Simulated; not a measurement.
Consider Ca(111).

The cell holds 7 atoms: 7 Ca. Cell: a = 3.946 Å, b = 3.946 Å, c = 37.330 Å, α = 90.0°, β = 90.0°, γ = 60.0°. Vacuum lies along c.

```xyz
7
Lattice="3.9457 0.0000 0.0000 1.9728 3.4170 0.0000 0.0000 0.0000 37.3297" Properties=species:S:1:pos:R:3
Ca    0.0000    0.0000    9.0000
Ca    1.9728    1.1390   12.2216
Ca    3.9457    2.2780   15.4432
Ca    0.0000    0.0000   18.6648
Ca    1.9728    1.1390   21.8865
Ca    3.9457    2.2780   25.1081
Ca    0.0000    0.0000   28.3297
```

Level of theory: plane-wave DFT, PBE, built-in PAW. Settings: metal Ca, face 111, setting cutoff 200 eV.

Running mean over 3.222 Å of the planar mean; the ramp of the sawtooth is left out.

Q: What does the calculation give for the electron's electrostatic potential energy less the Fermi level against z?

In the vacuum the potential turns flat, and its height over the Fermi level, 3.03 eV, is the work function of the face beside that plateau.

The electron's electrostatic potential energy less the Fermi level by z:

```csv
z (Å),electron's electrostatic potential energy less the Fermi level (eV)
4,3.02
5,2.97
6,2.65
7,1.02
8,-2.36
9,-3.14
10,-2.98
11,-2.91
12,-2.91
13,-2.90
14,-2.91
15,-2.90
16,-2.90
17,-2.90
18,-2.90
19,-2.90
20,-2.90
21,-2.90
22,-2.90
23,-2.91
24,-2.90
25,-2.91
26,-2.91
27,-2.94
28,-3.10
29,-2.87
30,-0.164
31,2.37
32,2.91
33,3.01
```

Measured cost of this study's runs, whether or not they are used above (PBE, Ca, 7 atoms), all on 2 threads of Arm Neoverse N1, shared host:

| run | k-mesh | cutoff | runs | wall time |
| --- | --- | --- | --- | --- |
| SCF | 12×12×1 | 200 eV | 1 | 33 s |
| SCF | 12×12×1 | 300 eV | 1 | 52 s |
| SCF | 12×12×1 | 420 eV | 5 | 61 s to 1.9 min each |
| SCF | 12×12×1 | 600 eV | 1 | 2.3 min |
| SCF | 2×2×1 | 420 eV | 1 | 10 s |
| SCF | 4×4×1 | 420 eV | 1 | 19 s |
| SCF | 8×8×1 | 420 eV | 1 | 47 s |
| SCF | 18×18×1 | 420 eV | 1 | 2.6 min |
| SCF (altered settings) | 12×12×1 | 200 eV | 1 | 15 s |

[Logs are printed without paths, hosts, clocks, repeated set-up lines and the standing remarks that a program may print on its own settings, such as how far it seeks lower states.]

[Hosts, paths, dates, database ids (printed as entryN), source tags and the programs' standing remarks are cut or masked in the printed files.]

[Maps of the electrostatic potential energy from the program leave out the sawtooth potential of an applied field or a dipole correction, so their vacuum need not be flat; planar profiles and work functions include it.]
